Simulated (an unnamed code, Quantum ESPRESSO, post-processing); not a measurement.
# 1T-SrClBr, 1 layer in a field-effect set-up, part 4 of 7

Wanted: induced charge and band edges of 1T-SrClBr, 1 layer beside a charged plate.

Quantum ESPRESSO 7.5; plane-wave DFT, LDA, GBRV ultrasoft pseudopotentials; geometry by the unnamed code with PAW datasets.

So far. Step 3 (Ground state: neutral sheet, no gate): The run needed 16 iterations to bring the estimated error under 1e-07 Ry. Step 6 (Bands along a path: neutral sheet, no gate): Along this path the valence top lies between K and Γ and the conduction bottom at Γ.

### Step 7. Self-consistent run: charge 0.0296 e against a gate

gate = .true. adds a charged plate at zgate that balances tot_charge; a barrier (block_1 to block_2, block_height) keeps the electrons off it, and dipfield leaves the far side free of field. Negative tot_charge adds electrons. The total energies that the log prints beside a gate are not used here.

Input file g1.in:

```
&control
  prefix = 'g1'
  outdir = './out'
  pseudo_dir = './pseudo'
  calculation = 'scf'
  tprnfor = .true.
  tefield = .true.
  dipfield = .true.
  gate = .true.
/
&system
  ibrav = 0
  nat = 3
  ntyp = 3
  ecutwfc = 40
  ecutrho = 200
  occupations = 'smearing'
  smearing = 'fd'
  degauss = 0.004
  edir = 3
  emaxpos = 0.214827
  eopreg = 0.01
  eamp = 0.0
  zgate = 0.226827
  block = .true.
  block_1 = 0.148611
  block_2 = 0.305044
  block_height = 2.0
  tot_charge = 0.0296
  nbnd = 18
/
&electrons
  conv_thr = 1e-07
  mixing_beta = 0.4
  electron_maxstep = 120
  mixing_mode = 'local-TF'
  startingpot = 'file'
/
ATOMIC_SPECIES
  Br  79.9040  br_lda_v1.4.uspp.F.UPF
  Sr  87.6200  sr_lda_v1.uspp.F.UPF
  Cl  35.4500  cl_lda_v1.4.uspp.F.UPF
CELL_PARAMETERS angstrom
  4.51830400455437 -0.00000000000000 0.00000000000000
  -2.25915200227719 3.91296604996505 0.00000000000000
  0.00000000000000 0.00000000000000 25.57012226010000
ATOMIC_POSITIONS crystal
  Br  0.666666666667 0.333333333333 0.442175475011
  Sr  -0.000000000000 -0.000000000000 0.505378900399
  Cl  0.333333333333 0.666666666667 0.558326433491
K_POINTS automatic
  12 12 1 0 0 0
```

The run is started by

```
cp -r out/g0.save out/g1.save
OMP_NUM_THREADS=1 mpirun -n 4 pw.x -nk 4 -in g1.in > g1.out
```

Log:

```text
[banner, memory and clock lines left out]
Program PWSCF v.7.5 starts
[citation notice left out]

[...]
Message from routine setup:
[...]
bravais-lattice index     =            0
     lattice parameter (alat)  =       8.5384  a.u.
     unit-cell volume          =    3050.7803 (a.u.)^3
     number of atoms/cell      =            3
     number of atomic types    =            3
     number of electrons       =        23.97
     number of Kohn-Sham states=           18
     kinetic-energy cutoff     =      40.0000  Ry
     charge density cutoff     =     200.0000  Ry
     scf convergence threshold =      1.0E-07
     mixing beta               =       0.4000
     number of iterations used =            8  local-TF  mixing
     Exchange-correlation=  SLA  PZ   NOGX NOGC
                           (   1   1   0   0   0   0   0)

[...]
PseudoPot. # 1 for Br read from file:
     ./pseudo/br_lda_v1.4.uspp.F.UPF
     Pseudo is Ultrasoft + core correction, Zval =  7.0
     Generated by new atomic code, or converted to UPF format
     Using radial grid of  879 points,  6 beta functions with:
                l(1) =   0
                l(2) =   0
                l(3) =   1
                l(4) =   1
                l(5) =   2
                l(6) =   2
     Q(r) pseudized with  8 coefficients,  rinner =    1.100   1.100   1.100
                                                       1.100   1.100

     PseudoPot. # 2 for Sr read from file:
     ./pseudo/sr_lda_v1.uspp.F.UPF
     Pseudo is Ultrasoft + core correction, Zval = 10.0
     Generated by new atomic code, or converted to UPF format
     Using radial grid of  883 points,  6 beta functions with:
                l(1) =   0
                l(2) =   0
                l(3) =   1
                l(4) =   1
                l(5) =   2
                l(6) =   2
     Q(r) pseudized with  6 coefficients,  rinner =    1.400   1.400   1.400
                                                       1.400   1.400

     PseudoPot. # 3 for Cl read from file:
     ./pseudo/cl_lda_v1.4.uspp.F.UPF
     Pseudo is Ultrasoft + core correction, Zval =  7.0
     Generated by new atomic code, or converted to UPF format
     Using radial grid of  909 points,  6 beta functions with:
                l(1) =   0
                l(2) =   0
                l(3) =   1
                l(4) =   1
                l(5) =   2
                l(6) =   2
     Q(r) pseudized with  8 coefficients,  rinner =    1.300   1.300   1.300
                                                       1.300   1.300

     atomic species   valence    mass     pseudopotential
     Br                7.00    79.90400     Br( 1.00)
     Sr               10.00    87.62000     Sr( 1.00)
     Cl                7.00    35.45000     Cl( 1.00)

      6 Sym. Ops. (no inversion) found

                                    s                        frac. trans.

      isym =  1     identity

 cryst.   s( 1) = (     1          0          0      )
                  (     0          1          0      )
                  (     0          0          1      )

 cart.    s( 1) = (  1.0000000  0.0000000  0.0000000 )
                  (  0.0000000  1.0000000  0.0000000 )
                  (  0.0000000  0.0000000  1.0000000 )

      isym =  2     120 deg rotation - cryst. axis [0,0,1]

 cryst.   s( 2) = (     0          1          0      )
                  (    -1         -1          0      )
                  (     0          0          1      )

 cart.    s( 2) = ( -0.5000000 -0.8660254  0.0000000 )
                  (  0.8660254 -0.5000000  0.0000000 )
                  (  0.0000000  0.0000000  1.0000000 )

      isym =  3     120 deg rotation - cryst. axis [0,0,-1]

 cryst.   s( 3) = (    -1         -1          0      )
                  (     1          0          0      )
                  (     0          0          1      )

 cart.    s( 3) = ( -0.5000000  0.8660254  0.0000000 )
                  ( -0.8660254 -0.5000000  0.0000000 )
                  (  0.0000000  0.0000000  1.0000000 )

      isym =  4     inv. 180 deg rotation - cart. axis [1,0,0]

 cryst.   s( 4) = (    -1          0          0      )
                  (     1          1          0      )
                  (     0          0          1      )

 cart.    s( 4) = ( -1.0000000 -0.0000000  0.0000000 )
                  (  0.0000000  1.0000000  0.0000000 )
                  (  0.0000000  0.0000000  1.0000000 )

      isym =  5     inv. 180 deg rotation - cryst. axis [0,1,0]

 cryst.   s( 5) = (     1          1          0      )
                  (     0         -1          0      )
                  (     0          0          1      )

 cart.    s( 5) = (  0.5000000  0.8660254  0.0000000 )
                  (  0.8660254 -0.5000000  0.0000000 )
                  (  0.0000000  0.0000000  1.0000000 )

      isym =  6     inv. 180 deg rotation - cryst. axis [1,1,0]

 cryst.   s( 6) = (     0         -1          0      )
                  (    -1          0          0      )
                  (     0          0          1      )

 cart.    s( 6) = (  0.5000000 -0.8660254  0.0000000 )
                  ( -0.8660254 -0.5000000  0.0000000 )
                  (  0.0000000  0.0000000  1.0000000 )

[...]
number of k points=    19  Fermi-Dirac smearing, width (Ry)=  0.0040
[...]
Dense  grid:   145591 G-vectors     FFT dimensions: (  40,  40, 225)

     Smooth grid:   104331 G-vectors     FFT dimensions: (  36,  36, 200)

[...]
negative rho (up, down):  8.043E-02 0.000E+00

[...]
Dipole                0.3140 Ry au,          0.7980 Debye
[...]
total energy              =    -149.38450427 Ry
     estimated scf accuracy    <       0.00007795 Ry

     iteration #  6     ecut=    40.00 Ry     beta= 0.40
[...]
[...]
------------------
[...]
negative rho (up, down):  8.032E-02 0.000E+00

[...]
Dipole                0.3138 Ry au,          0.7975 Debye
[...]
total energy              =    -149.38452291 Ry
     estimated scf accuracy    <       0.00003011 Ry

[...]
iteration # 10     ecut=    40.00 Ry     beta= 0.40
[...]
[...]
------------------
[...]
negative rho (up, down):  8.016E-02 0.000E+00

[...]
Dipole                0.3389 Ry au,          0.8614 Debye
[...]
total energy              =    -149.38453781 Ry
     estimated scf accuracy    <       0.00000363 Ry

     iteration # 11     ecut=    40.00 Ry     beta= 0.40
[...]
[...]
------------------
[...]
negative rho (up, down):  8.014E-02 0.000E+00

[...]
Dipole                0.3397 Ry au,          0.8635 Debye
[...]
total energy              =    -149.38453896 Ry
     estimated scf accuracy    <       0.00000141 Ry

     iteration # 12     ecut=    40.00 Ry     beta= 0.40
[...]
[...]
------------------
[...]
negative rho (up, down):  8.010E-02 0.000E+00

[...]
Dipole                0.3406 Ry au,          0.8657 Debye
[...]
total energy              =    -149.38453928 Ry
     estimated scf accuracy    <       0.00000011 Ry

     iteration # 13     ecut=    40.00 Ry     beta= 0.40
[...]
[...]
------------------
[...]
negative rho (up, down):  8.011E-02 0.000E+00

[...]
Dipole                0.3398 Ry au,          0.8638 Debye
[...]
End of self-consistent calculation

          k = 0.0000 0.0000 0.0000 ( 13135 PWs)   bands (ev):

   -38.4000 -20.6315 -20.4072 -20.4072 -18.3898 -17.7847  -7.1887  -6.9550
    -6.9550  -5.8406  -5.7331  -5.7331  -0.6858   0.5018   0.5018   0.8374
     1.3470   1.6846

     occupation numbers
     1.0000   1.0000   1.0000   1.0000   1.0000   1.0000   1.0000   1.0000
     1.0000   0.9957   0.9694   0.9694   0.0000   0.0000   0.0000   0.0000
     0.0000   0.0000

          k = 0.0000 0.0962 0.0000 ( 13063 PWs)   bands (ev):

   -38.3995 -20.6234 -20.4328 -20.4095 -18.3620 -17.7931  -7.1742  -6.9801
    -6.9456  -5.8566  -5.7726  -5.7537  -0.5332   0.3848   0.5814   0.9128
     1.3150   1.7582

     occupation numbers
     1.0000   1.0000   1.0000   1.0000   1.0000   1.0000   1.0000   1.0000
     1.0000   0.9968   0.9850   0.9789   0.0000   0.0000   0.0000   0.0000
     0.0000   0.0000

[...]
the Fermi energy is    -5.5449 ev

!    total energy              =    -149.38453934 Ry
     estimated scf accuracy    <       0.00000006 Ry
     smearing contrib. (-TS)   =      -0.00060831 Ry
     internal energy E=F+TS    =    -149.38393103 Ry

     The total energy is F=E-TS. E is the sum of the following terms:
     one-electron contribution =    -663.65056556 Ry
     hartree contribution      =     332.56749708 Ry
     xc contribution           =     -53.44156637 Ry
     ewald contribution        =     233.78840358 Ry
     electric field correction =       0.00047572 Ry
     gate field correction     =       1.35182453 Ry

     convergence has been achieved in  13 iterations

     negative rho (up, down):  8.011E-02 0.000E+00

     Forces acting on atoms (cartesian axes, Ry/au):

     atom    1 type  1   force =     0.00000000    0.00000000    0.01608317
     atom    2 type  2   force =     0.00000000    0.00000000   -0.00267893
     atom    3 type  3   force =     0.00000000   -0.00000000   -0.01340424
     The non-local contrib.  to forces
     atom    1 type  1   force =     0.00000000   -0.00000000    0.00538143
     atom    2 type  2   force =     0.00000000    0.00000000    0.00479078
     atom    3 type  3   force =     0.00000000    0.00000000   -0.08764712
     The ionic contribution  to forces
     atom    1 type  1   force =    -0.00000000    0.00000000  -16.95333882
     atom    2 type  2   force =    -0.00000000    0.00000000    0.73989584
     atom    3 type  3   force =     0.00000000   -0.00000000   16.21344298
     The local contribution  to forces
     atom    1 type  1   force =    -0.00000000    0.00000000   17.01572741
     atom    2 type  2   force =     0.00000000    0.00000000   -0.69306990
     atom    3 type  3   force =     0.00000000   -0.00000000  -16.10570822
     The core correction contribution to forces
     atom    1 type  1   force =     0.00000000   -0.00000000   -0.00800891
     atom    2 type  2   force =     0.00000000    0.00000000    0.00033392
     atom    3 type  3   force =    -0.00000000    0.00000000    0.00009910
     The Hubbard contrib.    to forces
     atom    1 type  1   force =     0.00000000    0.00000000    0.00000000
     atom    2 type  2   force =     0.00000000    0.00000000    0.00000000
     atom    3 type  3   force =     0.00000000    0.00000000    0.00000000
     The SCF correction term to forces
     atom    1 type  1   force =     0.00000000   -0.00000000   -0.00056176
     atom    2 type  2   force =    -0.00000000   -0.00000000   -0.00049955
     atom    3 type  3   force =    -0.00000000    0.00000000   -0.00005499

     Gate contribution to forces:
     atom    1 type  1   force =     0.00000000    0.00000000   -0.02347815
     atom    2 type  2   force =     0.00000000    0.00000000   -0.02609302
     atom    3 type  3   force =     0.00000000    0.00000000   -0.01389798

     Total force =     0.021107     Total SCF correction =     0.000754

[...]
```

Numbers from this step:

| Quantity | Value |
| --- | --- |
| Fermi energy | -5.545 eV |

The run needed 13 iterations to bring the estimated error under 1e-07 Ry.

### Step 8. Valence density

Input file g1.rho.in:

```
&inputpp
  prefix = 'g1'
  outdir = './out'
  filplot = 'g1.rho.dat'
  plot_num = 0
/
```

The run is started by

```
OMP_NUM_THREADS=1 mpirun -n 4 pp.x -in g1.rho.in > g1.rho.out
```

This step gave:

* electrons by integration: 23.97 e

The density integrates to 23.970 electrons, as the 23.97 of the input ask.

### Step 9. Electrostatic potential

The potential should show the barrier, the kink at the plate, the step of the dipole correction and a flat far side.

Input file g1.pot.in:

```
&inputpp
  prefix = 'g1'
  outdir = './out'
  filplot = 'g1.pot.dat'
  plot_num = 11
/
```

The run is started by

```
OMP_NUM_THREADS=1 mpirun -n 4 pp.x -in g1.pot.in > g1.pot.out
```

Log:

```text
[banner, memory and clock lines left out]
Program POST-PROC v.7.5 starts
[citation notice left out]

[...]
./out/g1.save/

[...]
negative rho (up, down):  8.011E-02 0.000E+00

     Adding external electric field

     Computed dipole along edir(3) :
        Dipole                0.3398 Ry au,          0.8638 Debye
        Dipole field          0.0014 Ry au,

        Potential amp.       -0.1339 Ry
        Total length         47.8373 bohr

     Calling punch_plot, plot_num =  11

     Adding external electric field

     Computed dipole along edir(3) :
        Dipole                0.3398 Ry au,          0.8638 Debye
        Dipole field          0.0014 Ry au,

        Potential amp.       -0.1339 Ry
        Total length         47.8373 bohr

     Writing data to file  g1.pot.dat
     Message from routine chdens:
     namelist plot not found or invalid, exiting
```

Electrostatic potential energy of an electron, with the sawtooth; zero at the Fermi level. Potential energy, planar mean against z:

z (Å), potential energy, planar mean (eV) and a bar from the least value:
```
        0        7.4 ###########
        1        7.4 ###########
        2        7.4 ###########
        3        7.4 ###########
        4       27.9 ########################
        5       34.6 #############################
        6       36.4 ##############################
        7       36.1 ##############################
        8        8.6 ############
        9        8.3 ###########
       10        7.5 ###########
       11        5.8 ##########
       12        0.3 ######
       13       -9.1 
       14       -3.5 ####
       15        4.9 #########
       16        7.3 ###########
       17        7.4 ###########
       18        7.4 ###########
       19        7.4 ###########
       20        7.4 ###########
       21        7.4 ###########
       22        7.4 ###########
       23        7.4 ###########
       24        7.4 ###########
       25        7.4 ###########
```

### Step 10. Induced charge

Table of planar mean by z:

| z (Å) | planar mean (e/Å³) |
| --- | --- |
| 6 | -9.0e-8 |
| 7 | -2.0e-6 |
| 8 | -1.9e-5 |
| 9 | -1.3e-4 |
| 10 | -7.8e-4 |
| 11 | -4.6e-4 |
| 12 | -1.8e-4 |
| 13 | 2.3e-5 |
| 14 | -3.7e-5 |
| 15 | -5.5e-5 |
| 16 | -4.6e-6 |
| 17 | -1.5e-7 |
| 18 | 2.1e-8 |

Table of running integral, electrons below z by z:

z (Å), running integral, electrons below z (e/Å²) and a bar from the least value:
```
        6    0.00000 ##############################
        7    0.00000 ##############################
        8   -0.00001 ##############################
        9   -0.00007 #############################
       10   -0.00050 #####################
       11   -0.00136 ######
       12   -0.00157 ##
       13   -0.00158 ##
       14   -0.00162 #
       15   -0.00165 
       16   -0.00167 
       17   -0.00167 
       18   -0.00167 
       19   -0.00167 
       20   -0.00167 
       21   -0.00167 
       22   -0.00167 
       23   -0.00167 
       24   -0.00167 
       25   -0.00167
```

[end of part 4 of 7]

[Logs are printed without paths, hosts, clocks, repeated set-up lines and the standing remarks that a program may print on its own settings, such as how far it seeks lower states.]

[Hosts, paths, dates, database ids (printed as entryN), source tags and the programs' standing remarks are cut or masked in the printed files.]

[Maps of the electrostatic potential energy from the unnamed code leave out the sawtooth potential of an applied field or a dipole correction, so their vacuum need not be flat; planar profiles and work functions include it.]
